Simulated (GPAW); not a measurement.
**A GW chain in GPAW: CaS (honeycomb monolayer)**

How does a plane-wave GW calculation on CaS (honeycomb monolayer) run from the first input to the gap?

Calculated with GPAW 26.7.0; LDA and many-body steps on it, plane waves.

This is a report of a sequence of runs, with most program output left out.

## Step 1: The starting structure

The cell holds 2 atoms: 1 Ca and 1 S. Its edges and angles: a = 4.348 Å, b = 4.348 Å, c = 11.400 Å, α = 90.0°, β = 90.0°, γ = 120.0°. Vacuum lies along c.

The start is a generated structure, not a measured one.

## Step 2: Relaxation

This step: GPAW 26.7.0; DFT, LDA, plane waves, PAW.

A relaxation at this level of theory: leftover forces would pass straight into the levels.

File run.py:

```python
import json
import numpy as np
from gpaw.mpi import world
from ase import Atoms
from ase.constraints import FixSymmetry
from ase.filters import FrechetCellFilter
from ase.optimize import BFGS
from gpaw import GPAW, PW, FermiDirac

atoms = Atoms(['Ca', 'S'],
    cell=[[4.3476779244, 0.0000000000, 0.0000000000],
      [-2.1738389622, 3.7651995300, 0.0000000000],
      [0.0000000000, 0.0000000000, 11.4000000000]],
    scaled_positions=[[0.3333333333, 0.6666666667, 0.4824561404],
      [0.6666666667, 0.3333333333, 0.5175438596]],
    pbc=(True, True, False))
atoms.set_constraint(FixSymmetry(atoms))
atoms.calc = GPAW(mode=PW(550),
    xc='LDA',
    kpts={'size': (6, 6, 1), 'gamma': True},
    occupations=FermiDirac(0.02),
    convergence={'density': 1e-5},
    txt='relax.txt')
steps = []
opt = BFGS(FrechetCellFilter(atoms, mask=[1, 1, 0, 0, 0, 1]), logfile='bfgs.log')
opt.attach(lambda: steps.append([atoms.get_potential_energy(), atoms.cell[:], atoms.positions.copy(), atoms.get_forces()]))
converged = opt.run(fmax=0.03, steps=50)
res = {'converged': bool(converged), 'steps': steps, 'cell': atoms.cell[:], 'frac': atoms.get_scaled_positions()}

if world.rank == 0:
    with open('result.json', 'w') as f:
        json.dump(res, f, default=lambda x: x.tolist())
```

Run with:

```
mpirun -n 4 gpaw python run.py
```

The job ended after 26 s (4 MPI ranks of Arm Neoverse V1, shared host; peak memory 0.95 GiB; 1.7 min of CPU time).

Step by step:

```
step  energy less that of the first step (eV)  largest force (eV/Å)
   1                                   0.0000                0.1896
   2                                  -0.0137                0.2236
   3                                  -0.0415                0.3194
   4                                  -0.0453                0.3164
   5                                  -0.0651                0.2396
   6                                  -0.0788                0.1487
   7                                  -0.0936                0.0374
   8                                  -0.0961                0.0077
```

The atoms that moved most (Å):

```
atom     dx     dy      dz  length
 Ca1  0.000  0.000   0.195   0.195
  S2  0.000  0.000  -0.195   0.195
```

The relaxed structure:

```xyz
2
Lattice="4.4866 0.0000 0.0000 -2.2433 3.8855 0.0000 0.0000 0.0000 11.4000" Properties=species:S:1:pos:R:3
Ca    0.0000    2.5903    5.6953
S     2.2433    1.2952    5.7048
```

## Step 3: Ground state

The ground-state density comes first.

File run.py:

```python
import json
import numpy as np
from gpaw.mpi import world
from ase import Atoms
from gpaw import GPAW, PW, FermiDirac

atoms = Atoms(['Ca', 'S'],
    cell=[[4.4865590190, 0.0000000000, 0.0000000000],
      [-2.2432795095, 3.8854740861, 0.0000000000],
      [0.0000000000, 0.0000000000, 11.4000000000]],
    scaled_positions=[[0.3333333333, 0.6666666667, 0.4995840114],
      [0.6666666667, 0.3333333333, 0.5004251925]],
    pbc=(True, True, False))
calc = GPAW(mode=PW(450),
    xc='LDA',
    kpts={'size': (9, 9, 1), 'gamma': True},
    occupations=FermiDirac(0.001),
    nbands=-7,
    convergence={'density': 1e-6, 'bands': -3},
    maxiter=100,
    txt='gs.txt')
atoms.calc = calc
res = {'energy': atoms.get_potential_energy()}
kpts = calc.get_ibz_k_points()
res['kpts'] = kpts
res['eigenvalues'] = [calc.get_eigenvalues(kpt=k) for k in range(len(kpts))]
res['n_electrons'] = calc.get_number_of_electrons()
calc.write('gs.gpw')

if world.rank == 0:
    with open('result.json', 'w') as f:
        json.dump(res, f, default=lambda x: x.tolist())
```

Run with:

```
mpirun -n 4 gpaw python run.py
```

It took 11 s on 4 MPI ranks; peak memory 0.73 GiB; 42 s of CPU time.

This step gave:

```yaml
total_energy: -9.862 eV
gap: 3.263 eV
k_of_the_valence_top: 0.3333, 0.3333, 0
k_of_the_conduction_bottom: 0, 0, 0
least_direct_gap: 3.389 eV
```

The gap is indirect, with the least direct gap 0.13 eV higher.

## Step 4: Bands along the symmetry lines

Levels along a band path, at the cheap level, show where the edges lie and whether the meshes to come will hold them.

File run.py:

```python
import json
import numpy as np
from gpaw.mpi import world
from gpaw import GPAW

path = [[0.000000, 0.000000, 0.000000],
    [0.062500, 0.000000, 0.000000],
    [0.125000, 0.000000, 0.000000],
    [0.187500, 0.000000, 0.000000],
    [0.250000, 0.000000, 0.000000],
    [0.312500, 0.000000, 0.000000],
    [0.375000, 0.000000, 0.000000],
    [0.437500, 0.000000, 0.000000],
    [0.500000, 0.000000, 0.000000],
    [0.479167, 0.041667, 0.000000],
    [0.458333, 0.083333, 0.000000],
    [0.437500, 0.125000, 0.000000],
    [0.416667, 0.166667, 0.000000],
    [0.395833, 0.208333, 0.000000],
    [0.375000, 0.250000, 0.000000],
    [0.354167, 0.291667, 0.000000],
    [0.333333, 0.333333, 0.000000],
    [0.291667, 0.291667, 0.000000],
    [0.250000, 0.250000, 0.000000],
    [0.208333, 0.208333, 0.000000],
    [0.166667, 0.166667, 0.000000],
    [0.125000, 0.125000, 0.000000],
    [0.083333, 0.083333, 0.000000],
    [0.041667, 0.041667, 0.000000],
    [0.000000, 0.000000, 0.000000]]
calc = GPAW('gs.gpw').fixed_density(kpts=path,
    symmetry='off',
    nbands=18,
    convergence={'bands': 14},
    txt='bands.txt')
res = {}
kpts = calc.get_ibz_k_points()
res['kpts'] = kpts
res['eigenvalues'] = [calc.get_eigenvalues(kpt=k) for k in range(len(kpts))]
res['n_electrons'] = calc.get_number_of_electrons()

if world.rank == 0:
    with open('result.json', 'w') as f:
        json.dump(res, f, default=lambda x: x.tolist())
```

Run with:

```
mpirun -n 4 gpaw python run.py
```

Run time: 12 s. Hardware: 4 MPI ranks; peak memory 0.79 GiB.

Numbers from this step:

| Quantity | Value |
| --- | --- |
| gap | 3.263 eV |
| k of the valence top | 0.3333, 0.3333, 0 |
| k of the conduction bottom | 0, 0, 0 |
| least direct gap | 3.389 eV |

The gap is 3.263 eV, as in the run before at this level.

Electronic bands along the path, in eV, zero at the top of the highest filled band; v1 is the highest filled band, c1 the lowest empty one:

```
  point     v4     v3     v2     v1    c1    c2    c3    c4
      Γ  -9.83  -0.51  -0.51  -0.13  3.26  5.33  5.50  5.61
halfway  -9.66  -0.89  -0.28  -0.08  3.93  5.27  5.41  5.86
      M  -9.49  -1.14  -0.03  -0.02  4.54  4.81  5.07  5.23
halfway  -9.47  -1.02  -0.18  -0.01  4.29  4.61  4.88  5.86
      K  -9.45  -0.83  -0.39   0.00  4.10  4.41  4.97  6.37
halfway  -9.62  -0.92  -0.26  -0.06  4.10  5.03  5.44  5.63
      Γ  -9.83  -0.51  -0.51  -0.13  3.26  5.33  5.50  5.61
```

## Step 5: Empty states on the mesh, 6×6×1 mesh, 332 bands

The sums over transitions need many empty states on a uniform mesh; this step solves for them.

File run.py:

```python
import json
import numpy as np
from gpaw.mpi import world
from gpaw import GPAW

calc = GPAW('gs.gpw').fixed_density(kpts={'size': (6, 6, 1), 'gamma': True},
    parallel={'domain': 1, 'band': 1},
    txt='nscf.txt')
calc.diagonalize_full_hamiltonian(nbands=332)
calc.write('full.gpw', mode='all')
res = {}
kpts = calc.get_ibz_k_points()
res['kpts'] = kpts
res['eigenvalues'] = [calc.get_eigenvalues(kpt=k) for k in range(len(kpts))]
res['n_electrons'] = calc.get_number_of_electrons()

if world.rank == 0:
    with open('result.json', 'w') as f:
        json.dump(res, f, default=lambda x: x.tolist())
```

Run with:

```
mpirun -n 4 gpaw python run.py
```

Wall time 2.5 min (4 MPI ranks); peak memory 6.4 GiB; 9.9 min of CPU time.

Numbers from this step:

```yaml
gap: 3.263 eV
k_of_the_valence_top: 0.3333, 0.3333, 0
k_of_the_conduction_bottom: 0, 0, 0
least_direct_gap: 3.389 eV
k_points_computed: 7
lowest_point_of_the_top_converged_band_above_the_valence_top: 80.6297 eV
```

On this mesh the gap is 3.263 eV.

## Step 6: Screening and self-energy, 6×6×1 mesh, 150 bands, screening to 48 eV

Now the one-shot GW correction: screening in the RPA, then the self-energy of the levels asked for.

This step: G0W0 on LDA, plane waves, PAW.

File run.py:

```python
import json
import numpy as np
from gpaw.mpi import world
from gpaw.response.g0w0 import G0W0

gw = G0W0('full.gpw',
    filename='gw',
    kpts=[0, 4],
    bands=(6, 10),
    ecut=48,
    nbands=150,
    truncation='2D',
    integrate_gamma='sphere',
    q0_correction=True,
    frequencies={'type': 'nonlinear', 'domega0': 0.15, 'omega2': 15.0},
    eta=0.1,
    nblocksmax=True)
gw.calculate()
res = {mode: {k: v for k, v in r.items() if k != 'sigma_eskwn'}
       for mode, r in gw.all_results.items()}

if world.rank == 0:
    with open('result.json', 'w') as f:
        json.dump(res, f, default=lambda x: x.tolist())
```

Run with:

```
mpirun -n 4 gpaw python run.py
```

Run time: 64 s. Hardware: 4 MPI ranks; peak memory 1.5 GiB.

This step gave:

* G0W0 gap on the points computed: 5.807 eV
* least direct G0W0 gap on the computed points: 6.051 eV
* Z at the valence top: 0.7753
* Z at the conduction bottom: 0.8518
* starting gap on the mesh: 3.263 eV
* k of the valence top: 0.3333, 0.3333, 0
* k of the conduction bottom: 0, 0, 0

The gap on the mesh goes from 3.26 eV to 5.81 eV, a correction of +2.54 eV.

Limits: finite bands, cutoff and mesh. v1 is the top filled band, c1 the lowest empty one. The levels before and after the correction (eV, zero at the valence-band top of each column):

```
           conduction bottom  valence top
Kohn-Sham               3.26         0.00
     G0W0               5.81         0.00
```

```
                        level  energy (eV)
Kohn-Sham                Γ v2       -0.508
Kohn-Sham                Γ v1       -0.126
Kohn-Sham                Γ c1        3.263
Kohn-Sham                Γ c2        5.331
Kohn-Sham  (0.333 0.333 0) v2       -0.394
Kohn-Sham  (0.333 0.333 0) v1        0.000
Kohn-Sham  (0.333 0.333 0) c1        4.098
Kohn-Sham  (0.333 0.333 0) c2        4.414
     G0W0                Γ v2       -0.282
     G0W0                Γ v1       -0.244
     G0W0                Γ c1        5.807
     G0W0                Γ c2        7.490
     G0W0  (0.333 0.333 0) v2       -0.428
     G0W0  (0.333 0.333 0) v1        0.000
     G0W0  (0.333 0.333 0) c1        7.897
     G0W0  (0.333 0.333 0) c2        8.096
```

## Step 7: Where the time went

Times are wall times on 4 MPI ranks of Arm Neoverse V1, shared host, good to a factor of about two.

```
                          step     time  share  memory (GiB)
                    relaxation     26 s   10 %          0.95
                  ground state     11 s    4 %          0.73
bands along the symmetry lines     12 s    5 %          0.79
      empty states on the mesh  2.5 min   57 %           6.4
     screening and self-energy     64 s   24 %           1.5
```

## Step 8: Summary of results

```yaml
lda_gap: 3.26 eV, indirect
g0w0_gap_on_the_mesh: 5.81 eV
gw_settings: 6×6×1 mesh, 150 bands, screening to 48 eV, full frequency, Hilbert transform
known_limits: not at the basis limit
```

**Reading.** G0W0 moves the gap on the mesh from 3.26 eV to 5.81 eV (+2.54 eV), with Z of 0.78 and 0.85 at the edges. Only 2 of the mesh's irreducible points were corrected, so a valley elsewhere could overtake. The dearest step here is «empty states on the mesh». Bands and cutoff are finite, so the gap is not at the basis limit. The miss can reach some tenths of an eV and take either sign; the mesh is an error of its own. These stock PAW sets were not made for GW. In the G0W0 run levels were corrected at 2 k points alone, so a gap called «on the mesh» is the least over those, and an edge elsewhere would be missed.

[Paths, hosts, dates, memory and timing lines, banners, echoed tables and standing remarks are left out of the program output.]

[Logs are printed without paths, hosts, clocks, repeated set-up lines and the standing remarks that a program may print on its own settings, such as how far it seeks lower states.]

[Runs of the session that timed out or met a known fault of the program may be left out.]

[Hosts, paths, dates, database ids (printed as entryN), source tags and the programs' standing remarks are cut or masked in the printed files.]
